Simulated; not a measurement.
## Simulated STM of 2 layers of NaCl on Au(100)

What would an STM show on 2 layers of NaCl on Au(100) at several biases?

Program: an electronic-structure code. Level of theory: plane-wave DFT, PBE-D3(BJ), built-in PAW, in the first sound run; inputs show where later runs differ. Results are calculated unless marked as measured.

### 1. Starting point

The cell holds 12 atoms: 8 Au, 2 Cl and 2 Na. Its edges and angles: a = 3.988 Å, b = 3.988 Å, c = 28.540 Å, α = 90.0°, β = 90.0°, γ = 90.0°. Vacuum lies along c.

### 2. Relaxing the slab

The structure is relaxed first, because levels and dipoles at a surface follow the positions of the outer atoms.

The input, input.yaml:

```yaml
crystal:
  lattice:
    - [3.98808225, 0.0, 0.0]
    - [0.0, 3.98808225, 0.0]
    - [0.0, 0.0, 28.54]
  atoms:
    - { symbol: Au, position: [0.0, 0.5, 0.2978276104] }
    - { symbol: Au, position: [0.5, 0.0, 0.2978276104] }
    - { symbol: Au, position: [0.0, 0.0, 0.3693062369] }
    - { symbol: Au, position: [0.5, 0.5, 0.3693062369] }
    - { symbol: Au, position: [0.0, 0.5, 0.4407848633] }
    - { symbol: Au, position: [0.5, 0.0, 0.4407848633] }
    - { symbol: Au, position: [0.0, 0.0, 0.5122634898] }
    - { symbol: Au, position: [0.5, 0.5, 0.5122634898] }
    - { symbol: Cl, position: [0.5, 0.5, 0.6033637001] }
    - { symbol: Na, position: [0.0, 0.0, 0.6033637001] }
    - { symbol: Cl, position: [0.0, 0.0, 0.7021723896] }
    - { symbol: Na, position: [0.5, 0.5, 0.7021723896] }
kpoints:
  mp_grid: { grid: [7, 7, 1] }
hamiltonian:
  xc: pbe
  dispersion: d3bj
scf:
  occupations: { method: fermi_dirac, width: 0.1 }
  convergence: { dr2_threshold: 1.0e-08 }
efield:
  axis: 3
  dipole_correction: true
  ramp_position: 0.97
  ramp_width: 0.06
relax:
  f_tol: 0.015
  max_steps: 90
  constraints: [{ sites: [0, 1, 2, 3] }]
output:
  write_potential: true
  write_density: true
  volumetric_format: npy
```

Launch:

```
dft run input.yaml --threads 4 --pin off --max-ram 6144MiB --backend cpu --events-out ev --progress --plain --runs-dir out
```

Numbers of over 12 decimals in the logs are rounded to 6 here.

Log:

```text
Engine: dft, aarch64-unknown-linux-gnu
Pseudopotentials: kind: paw
Pseudopotential: Au, paw, valence charge 19, recommended cutoff 420 eV (normal), Au.paw
Pseudopotential: Cl, paw, valence charge 7, recommended cutoff 420 eV (normal), Cl.paw
Pseudopotential: Na, paw, valence charge 9, recommended cutoff 420 eV (normal), Na.paw
Functional definition: PBE
  parameter kappa = 0.804
  parameter beta = 0.066725
  exchange = pbe_x(kappa = kappa, mu = beta*pi^2/3)
  correlation = pbe_c(beta = beta)
Crystal: 12 atoms, lattice volume = 453.923 Å³
Basis set: ecut = 420 eV, 8911 PW (Γ), exchange–correlation on 54×54×384 points (8 copies of the dense FFT grid, shifted against one another)
Bands: 111, of which v1, the nominal top of the filled ones, is band 92 counted from 1 (91 counted from 0)
Symmetry: 8 space group operations
Space group: P4mm (ITA 99), of the structure as read, at distance tolerance 7.7e-5 Å
k-points: 10 of 49
Non-local potential: Au, projectors of the file, l = 0: 3, l = 1: 2, l = 2: 2, l = 3: 1
Non-local potential: Cl, projectors of the file, l = 0: 2, l = 1: 2, l = 2: 2
Non-local potential: Na, projectors of the file, l = 0: 3, l = 1: 2, l = 2: 1
PAW form: soft (Blöchl's): semilocal exchange-correlation on the pseudo side does not see the compensation charge
PAW one-centre angular grid: Au, 590 points (default); XC on 64 Gauss nodes
PAW one-centre angular grid: Cl, 110 points (default); XC on 64 Gauss nodes
PAW one-centre angular grid: Na, 110 points (default); XC on 64 Gauss nodes
Initial density: superposition of atomic densities (neutral atoms: chi_scale 0, normalization atom), corrected by the library's trained network
Initial wavefunctions: pseudopotential atomic-orbital guess
Functional: x = pbe(κ = 0.804, μ = 0.219515), c = pbe(β = 0.066725)
SCF iter   1: F=—  HF=-110336.279340 eV  |F-HF|=—  |Δ(HF+E_count)|=         —  Δρ=3.02e-3  dr2=1.01e0  ethr=1.77e-3  p=0.075 e·Å  D=2.98e-2 V/Å  ΔV_dip=-0.85 eV  dr2_dipole=4.92e-1  V_vac-E_F(+/−)=3.77/4.62 eV  ⟨swp⟩=7.2  Hψ=4450  notcnv=0  defer=65
efield: sawtooth ramp at fractional position 0.9700 (set: `efield.ramp_position`, or a place that a band, a saddle search or an elastic batch's reference lends), width 0.0600; the density the first Hamiltonian is built on has a dipole p = 0.075 e·Å; the dipole correction subtracts the counter field D = 2.98e-2 V/Å, which shifts the + side's vacuum level by -0.85 eV against the − side's; the planar-averaged density in the ramp window peaks in size at 1.0e-5 e/Å³
preconditioner: auto → LDOS  [metal: Δε(μ)=0.079 eV  Ē_g=11.390 eV  σ=0.100 eV  W_gap=0.20  n_scr=108 (ndim 8)  ℏωp=18.8 eV  f_vac=0.498  D(μ)=2.54/eV (n_scr^D=8)  β→1.0]
SCF iter   2: F=—  HF=-110336.241034 eV  |F-HF|=—  |Δ(HF+E_count)|=   3.83e-2  Δρ=1.56e-3  dr2=2.33e-2  ethr=5.52e-4  p=0.198 e·Å  D=7.88e-2 V/Å  ΔV_dip=-2.25 eV  dr2_dipole=1.99e-3  V_vac-E_F(+/−)=2.82/5.07 eV  ⟨swp⟩=2.3  Hψ=1348  notcnv=0  defer=89
SCF iter   3: F=—  HF=-110336.242492 eV  |F-HF|=—  |Δ(HF+E_count)|=   1.46e-3  Δρ=1.05e-3  dr2=1.26e-2  ethr=1.27e-5  p=0.150 e·Å  D=5.99e-2 V/Å  ΔV_dip=-1.71 eV  dr2_dipole=2.01e-3  V_vac-E_F(+/−)=3.34/5.04 eV  ⟨swp⟩=3.1  Hψ=2010  notcnv=0  defer=84
SCF iter   4: F=—  HF=-110336.238595 eV  |F-HF|=—  |Δ(HF+E_count)|=   3.90e-3  Δρ=1.72e-4  dr2=2.76e-4  ethr=6.85e-6  p=0.173 e·Å  D=6.92e-2 V/Å  ΔV_dip=-1.97 eV  dr2_dipole=3.82e-5  V_vac-E_F(+/−)=3.10/5.08 eV  ⟨swp⟩=2.2  Hψ=1779  notcnv=0  defer=80
SCF iter   5: F=—  HF=-110336.238557 eV  |F-HF|=—  |Δ(HF+E_count)|=   3.78e-5  Δρ=6.10e-5  dr2=3.69e-5  ethr=1.50e-7  p=0.174 e·Å  D=6.94e-2 V/Å  ΔV_dip=-1.98 eV  dr2_dipole=1.04e-5  V_vac-E_F(+/−)=3.10/5.08 eV  ⟨swp⟩=3.0  Hψ=1671  notcnv=0  defer=80
SCF iter   6: F=—  HF=-110336.238510 eV  |F-HF|=—  |Δ(HF+E_count)|=   4.77e-5  Δρ=2.03e-5  dr2=3.48e-6  ethr=2.00e-8  p=0.175 e·Å  D=6.98e-2 V/Å  ΔV_dip=-1.99 eV  dr2_dipole=6.47e-7  V_vac-E_F(+/−)=3.10/5.09 eV  ⟨swp⟩=2.0  Hψ=1627  notcnv=0  defer=80
SCF iter   7: F=—  HF=-110336.239338 eV  |F-HF|=—  |Δ(HF+E_count)|=   8.28e-4  Δρ=8.39e-6  dr2=4.15e-7  ethr=1.89e-9  p=0.175 e·Å  D=6.99e-2 V/Å  ΔV_dip=-1.99 eV  dr2_dipole=3.60e-9  V_vac-E_F(+/−)=3.10/5.09 eV  ⟨swp⟩=2.0  Hψ=1582  notcnv=0  defer=81
SCF iter   8: F=—  HF=-110336.239338 eV  |F-HF|=—  |Δ(HF+E_count)|=   1.35e-7  Δρ=2.73e-6  dr2=7.50e-8  ethr=2.26e-10  p=0.175 e·Å  D=6.99e-2 V/Å  ΔV_dip=-2.00 eV  dr2_dipole=3.31e-10  V_vac-E_F(+/−)=3.10/5.09 eV  ⟨swp⟩=2.0  Hψ=1539  notcnv=0  defer=81
SCF iter   9: F=-110336.239338 eV  HF=-110336.239338 eV  |F-HF|=1.81e-8  |Δ(HF+E_count)|=   4.82e-8  Δρ=1.04e-6  dr2=7.79e-9  ethr=5.43e-12  p=0.175 e·Å  D=6.99e-2 V/Å  ΔV_dip=-2.00 eV  dr2_dipole=2.40e-12  V_vac-E_F(+/−)=3.10/5.09 eV  ⟨swp⟩=9.1  Hψ=7992  notcnv=0
SCF 1 converged in 9 iterations: F = -110336.239338 eV  dr2 = 7.79e-9
  greatest PAW one-centre occupation: 1.000 electrons in one spin orbital (limit 2), on the Au atom at site 5 (counted from 0), in its partial waves of l = 0
relax step   1: F+E_penalty+E_count = -110336.23933794 eV  Δ(F+E_penalty+E_count) = +0.000e0 eV  max|allowed force component| = 9.215e-1 eV/Å  Δτ_max = 0.0000 Å  (9 SCF iters, accepted)
Initial density: handed on by an earlier stage of this run
Initial wavefunctions: those handed on with the density
iter 1 solved again at ethr=5.92e-5 eV; its pass at ethr=3.10e-3 eV (dr2=1.09e-1 eV) is discarded
SCF iter   1: F=—  HF=-110336.489093 eV  |F-HF|=—  |Δ(HF+E_count)|=         —  Δρ=3.42e-3  dr2=1.08e-1  ethr=5.92e-5  p=0.175 e·Å  D=6.99e-2 V/Å  ΔV_dip=-2.00 eV  dr2_dipole=2.12e-2  V_vac-E_F(+/−)=3.14/5.14 eV  ⟨swp⟩=1.6  Hψ=3845  notcnv=0  defer=84
efield: sawtooth ramp at fractional position 0.9700 (set: `efield.ramp_position`, or a place that a band, a saddle search or an elastic batch's reference lends), width 0.0600; the density the first Hamiltonian is built on has a dipole p = 0.175 e·Å; the dipole correction subtracts the counter field D = 6.99e-2 V/Å, which shifts the + side's vacuum level by -2.00 eV against the − side's; the planar-averaged density in the ramp window peaks in size at 1.4e-5 e/Å³
preconditioner: auto → LDOS  [metal: Δε(μ)=0.095 eV  Ē_g=11.317 eV  σ=0.100 eV  W_gap=0.23  n_scr=108 (ndim 8)  ℏωp=18.8 eV  f_vac=0.494  D(μ)=2.17/eV (n_scr^D=8)  β→1.0]
SCF iter   2: F=—  HF=-110336.502464 eV  |F-HF|=—  |Δ(HF+E_count)|=   1.34e-2  Δρ=3.58e-3  dr2=1.43e-1  ethr=5.89e-5  p=0.091 e·Å  D=3.63e-2 V/Å  ΔV_dip=-1.03 eV  dr2_dipole=8.26e-4  V_vac-E_F(+/−)=4.07/5.11 eV  ⟨swp⟩=3.6  Hψ=2188  notcnv=0  defer=83
[...]
SCF iter   8: F=—  HF=-110336.580458 eV  |F-HF|=—  |Δ(HF+E_count)|=   4.90e-7  Δρ=3.15e-6  dr2=5.25e-8  ethr=1.87e-10  p=0.114 e·Å  D=4.55e-2 V/Å  ΔV_dip=-1.30 eV  dr2_dipole=1.08e-8  V_vac-E_F(+/−)=3.81/5.11 eV  ⟨swp⟩=2.0  Hψ=1723  notcnv=0  defer=83
SCF iter   9: F=-110336.580458 eV  HF=-110336.580458 eV  |F-HF|=3.74e-9  |Δ(HF+E_count)|=   6.77e-8  Δρ=9.53e-7  dr2=5.99e-9  ethr=5.43e-12  p=0.114 e·Å  D=4.55e-2 V/Å  ΔV_dip=-1.30 eV  dr2_dipole=6.47e-10  V_vac-E_F(+/−)=3.81/5.11 eV  ⟨swp⟩=10.5  Hψ=7555  notcnv=0
SCF 3 converged in 9 iterations: F = -110336.580458 eV  dr2 = 5.99e-9
relax step   3: F+E_penalty+E_count = -110336.58045783 eV  Δ(F+E_penalty+E_count) = -1.188e-1 eV  max|allowed force component| = 1.729e-1 eV/Å  Δτ_max = 0.1948 Å  (9 SCF iters, accepted)
[...]
relax step   4: F+E_penalty+E_count = -110336.64563752 eV  Δ(F+E_penalty+E_count) = -6.518e-2 eV  max|allowed force component| = 7.812e-2 eV/Å  Δτ_max = 0.1948 Å  (9 SCF iters, accepted)
[...]
relax step   5: F+E_penalty+E_count = -110336.66694053 eV  Δ(F+E_penalty+E_count) = -2.130e-2 eV  max|allowed force component| = 3.278e-2 eV/Å  Δτ_max = 0.2000 Å  (9 SCF iters, accepted)
[...]
relax step   6: F+E_penalty+E_count = -110336.66751402 eV  Δ(F+E_penalty+E_count) = -5.735e-4 eV  max|allowed force component| = 2.791e-2 eV/Å  Δτ_max = 0.0516 Å  (7 SCF iters, accepted)
SCF iter   1: F=—  HF=-110336.667103 eV  |F-HF|=—  |Δ(HF+E_count)|=         —  Δρ=1.44e-4  dr2=7.16e-4  ethr=7.48e-7  p=0.083 e·Å  D=3.31e-2 V/Å  ΔV_dip=-0.94 eV  dr2_dipole=5.04e-5  V_vac-E_F(+/−)=4.19/5.14 eV  ⟨swp⟩=2.5  Hψ=2067  notcnv=0  defer=91
efield: sawtooth ramp at fractional position 0.9700 (set: `efield.ramp_position`, or a place that a band, a saddle search or an elastic batch's reference lends), width 0.0600; the density the first Hamiltonian is built on has a dipole p = 0.083 e·Å; the dipole correction subtracts the counter field D = 3.31e-2 V/Å, which shifts the + side's vacuum level by -0.94 eV against the − side's; the planar-averaged density in the ramp window peaks in size at 2.5e-6 e/Å³
preconditioner: auto → LDOS  [metal: Δε(μ)=0.101 eV  Ē_g=11.317 eV  σ=0.100 eV  W_gap=0.23  n_scr=108 (ndim 8)  ℏωp=18.8 eV  f_vac=0.477  D(μ)=1.88/eV (n_scr^D=6)  β→1.0]
SCF iter   2: F=—  HF=-110336.667193 eV  |F-HF|=—  |Δ(HF+E_count)|=   8.96e-5  Δρ=1.93e-4  dr2=6.55e-4  ethr=3.89e-7  p=0.076 e·Å  D=3.03e-2 V/Å  ΔV_dip=-0.86 eV  dr2_dipole=1.15e-5  V_vac-E_F(+/−)=4.27/5.14 eV  ⟨swp⟩=3.0  Hψ=1884  notcnv=0  defer=91
SCF iter   3: F=—  HF=-110336.667022 eV  |F-HF|=—  |Δ(HF+E_count)|=   1.71e-4  Δρ=3.41e-5  dr2=1.22e-5  ethr=3.56e-7  p=0.080 e·Å  D=3.18e-2 V/Å  ΔV_dip=-0.91 eV  dr2_dipole=6.97e-7  V_vac-E_F(+/−)=4.23/5.14 eV  ⟨swp⟩=2.0  Hψ=1557  notcnv=0  defer=91
SCF iter   4: F=—  HF=-110336.667834 eV  |F-HF|=—  |Δ(HF+E_count)|=   8.12e-4  Δρ=1.03e-5  dr2=9.91e-7  ethr=6.61e-9  p=0.080 e·Å  D=3.20e-2 V/Å  ΔV_dip=-0.91 eV  dr2_dipole=1.97e-7  V_vac-E_F(+/−)=4.23/5.14 eV  ⟨swp⟩=2.8  Hψ=1715  notcnv=0  defer=91
SCF iter   5: F=—  HF=-110336.667834 eV  |F-HF|=—  |Δ(HF+E_count)|=   4.21e-9  Δρ=3.29e-6  dr2=8.70e-8  ethr=5.39e-10  p=0.080 e·Å  D=3.21e-2 V/Å  ΔV_dip=-0.92 eV  dr2_dipole=1.91e-9  V_vac-E_F(+/−)=4.23/5.14 eV  ⟨swp⟩=2.3  Hψ=1577  notcnv=0  defer=91
SCF iter   6: F=—  HF=-110336.667834 eV  |F-HF|=—  |Δ(HF+E_count)|=   5.81e-8  Δρ=1.36e-6  dr2=1.75e-8  ethr=5.43e-12  p=0.080 e·Å  D=3.21e-2 V/Å  ΔV_dip=-0.92 eV  dr2_dipole=6.52e-10  V_vac-E_F(+/−)=4.23/5.14 eV  ⟨swp⟩=10.7  Hψ=7879  notcnv=0
SCF iter   7: F=-110336.667834 eV  HF=-110336.667834 eV  |F-HF|=4.03e-9  |Δ(HF+E_count)|=   1.17e-8  Δρ=4.41e-7  dr2=1.91e-9  ethr=5.43e-12  p=0.080 e·Å  D=3.21e-2 V/Å  ΔV_dip=-0.92 eV  dr2_dipole=1.50e-10  V_vac-E_F(+/−)=4.23/5.14 eV  ⟨swp⟩=9.3  Hψ=7140  notcnv=0
SCF 7 converged in 7 iterations: F = -110336.667834 eV  dr2 = 1.91e-9
relax step   7: F+E_penalty+E_count = -110336.66783404 eV  Δ(F+E_penalty+E_count) = -3.200e-4 eV  max|allowed force component| = 1.168e-3 eV/Å  Δτ_max = 0.0085 Å  (7 SCF iters, accepted)
NSCF: frozen V_eff on 10 k-points
the band table was solved once a step of the walk had ended and its energy, with any forces and stress, was formed, with the checks that follow a solve (6184 applications of the Hamiltonian). They found nothing against the state; the energy, forces and stress were not computed again (output.eigenvalues in the input reference)
SCF converged after 7 iterations
Free energy (F): -110336.667834 eV
Harris-Foulkes:  -110336.667834 eV  (|F-HF|=4.03e-9)
Internal energy: -110336.602205 eV  (E = F + TS)
E sigma→0 (E₀):  -110336.635019 eV
Entropy (-TS):   -0.065629 eV (-5.469 meV/atom)
Fermi energy:    4.495437 eV
Dipole field:    D = 0.032055 V/Å  (p = 0.080411 e·Å, saw-weighted, corrected)
Work function:   Φ+ = 4.2252 eV   Φ− = 5.1400 eV
Levels:          The Fermi level and band energies are counted from a zero that moves with the ramp; work functions are not
--- Per-component energies (eV) ---
  E_band       = -4502.700186
  E_kinetic    = 5406.025633
  E_local      = -318763.866814  (includes V_loc(G=0)·N_el)
  E_nonlocal   = 881.757002
  E_hartree    = 156740.059535
  E_xc         = -2116.308614
  E_vxc        = -2545.747931  (∫ρ·V_xc dr)
  E_paw        = -79500.140949  (= ΣΔE_a)
  E_vpaw       = -2968.639924  (= ΣTr[D̂ρ^β])
  E_aug_tail   = 0.011694  (compensation charges beyond the density's cutoff)
  E_efield     = 0.001289  (sawtooth field / dipole correction)
  E_vefield    = 7.644120  (∫n·V_field dr)
  E_ewald      = 127020.817129
  E_disp       = -4.958111  (pairwise vdW)
  E_smearing   = -0.065629  (= −TS)
  E_closure    = -0.000000  (closes the sum)
  Σ components = -110336.667834   (vs F -110336.667834, Δ=0.00e0)
--- Forces (eV/Å), atoms counted from 1 ---
  atom   1  Au     0.00000000     0.00000000    -0.56817943
  atom   2  Au     0.00000000     0.00000000    -0.56817943
  atom   3  Au    -0.00000000     0.00000000     0.53972906
  atom   4  Au    -0.00000000     0.00000000     0.59679330
  atom   5  Au     0.00000000     0.00000000     0.00034337
  atom   6  Au     0.00000000     0.00000000     0.00034337
  atom   7  Au     0.00000000     0.00000000    -0.00096696
  atom   8  Au    -0.00000000     0.00000000    -0.00044672
  atom   9  Cl     0.00000000     0.00000000    -0.00017471
  atom  10  Na     0.00000000     0.00000000     0.00116782
  atom  11  Cl    -0.00000000     0.00000000     0.00032435
  atom  12  Na    -0.00000000     0.00000000    -0.00067218
  max |Σ_I F_I| component: 8.18e-5 eV/Å
--- Band table (eV; the first three rows and the last of 10) ---
  k-point 0: bands = [... 88 lower, 3.2305, 3.5927, 3.6072, 4.1004, 5.5983, 7.0098, 7.0098, 7.4117, ... 15 higher]
  k-point 1: bands = [... 88 lower, 2.8780, 3.1964, 3.2498, 4.4955, 5.4779, 6.2147, 7.2097, 7.6878, ... 15 higher]
  k-point 2: bands = [... 88 lower, 2.6792, 2.7336, 3.3033, 3.4058, 4.9851, 5.3487, 6.7535, 7.5561, ... 15 higher]
  k-point 9: bands = [... 88 lower, 3.2723, 3.4664, 4.6909, 4.7322, 4.9310, 5.0014, 5.0113, 6.1712, ... 15 higher]
--- Relaxed structure (7 steps of the walk, 7 accepted, 0 SCFs on fresh bases) ---
  F+E_penalty+E_count = -110336.66783404 eV   max|allowed force component| = 1.168e-3 eV/Å
  atoms:
    - { symbol: Au, position: [0.0, 0.5, 0.2978276104] }
    - { symbol: Au, position: [0.5, 0.0, 0.2978276104] }
    - { symbol: Au, position: [0.0, 0.0, 0.3693062369] }
    - { symbol: Au, position: [0.5, 0.5, 0.3693062369] }
    - { symbol: Au, position: [0, 0.5, 0.444860] }
    - { symbol: Au, position: [0.5, 0.0, 0.444860] }
    - { symbol: Au, position: [0, 0.0, 0.518897] }
    - { symbol: Au, position: [0.5, 0.5, 0.522192] }
    - { symbol: Cl, position: [0.5, 0.5, 0.626337] }
    - { symbol: Na, position: [0, 0.0, 0.627090] }
    - { symbol: Cl, position: [0, 0.0, 0.725900] }
    - { symbol: Na, position: [0.5, 0.5, 0.722368] }
```

The job ended after 1.8 min (4 threads of Arm Neoverse V1, shared host; peak memory 1.4 GiB; 6.9 min of CPU time).

Step by step:

```csv
step,energy less that of the first step (eV),largest force component (eV/Å)
1,0.0000,0.9215
2,-0.2223,0.4070
3,-0.3411,0.1729
4,-0.4063,0.0781
5,-0.4276,0.0328
6,-0.4282,0.0279
7,-0.4285,0.0012
```

The run keeps the 8 symmetry operations that it works with, so distortions that break them were not tested.

The atoms that moved most (Å):

```csv
atom,dx,dy,dz,length
Cl11,0.000,0.000,0.677,0.677
Na10,0.000,0.000,0.677,0.677
Cl9,0.000,0.000,0.656,0.656
Na12,0.000,0.000,0.576,0.576
Au8,0.000,0.000,0.283,0.283
Au7,0.000,0.000,0.189,0.189
Au5,0.000,0.000,0.116,0.116
Au6,0.000,0.000,0.116,0.116
```

Numbers from this step:

```
energy at zero smearing        : -110336.6350 eV
work function, upper face      : 4.225 eV
work function, lower face      : 5.140 eV
dipole along the normal        : 0.08041 e·Å
step between the vacuum levels : -0.9149 eV
```

The relaxation took 7 steps and lowered the energy by 0.43 eV; the largest force on the free atoms ends at 0.0012 eV/Å.

The work function of the upper face is 4.23 eV.

(Part 1 of 3 ends here.)

[Logs are printed without paths, hosts, clocks, repeated set-up lines and the standing remarks that a program may print on its own settings, such as how far it seeks lower states.]

[Hosts, paths, dates, database ids (printed as entryN), source tags and the programs' standing remarks are cut or masked in the printed files.]
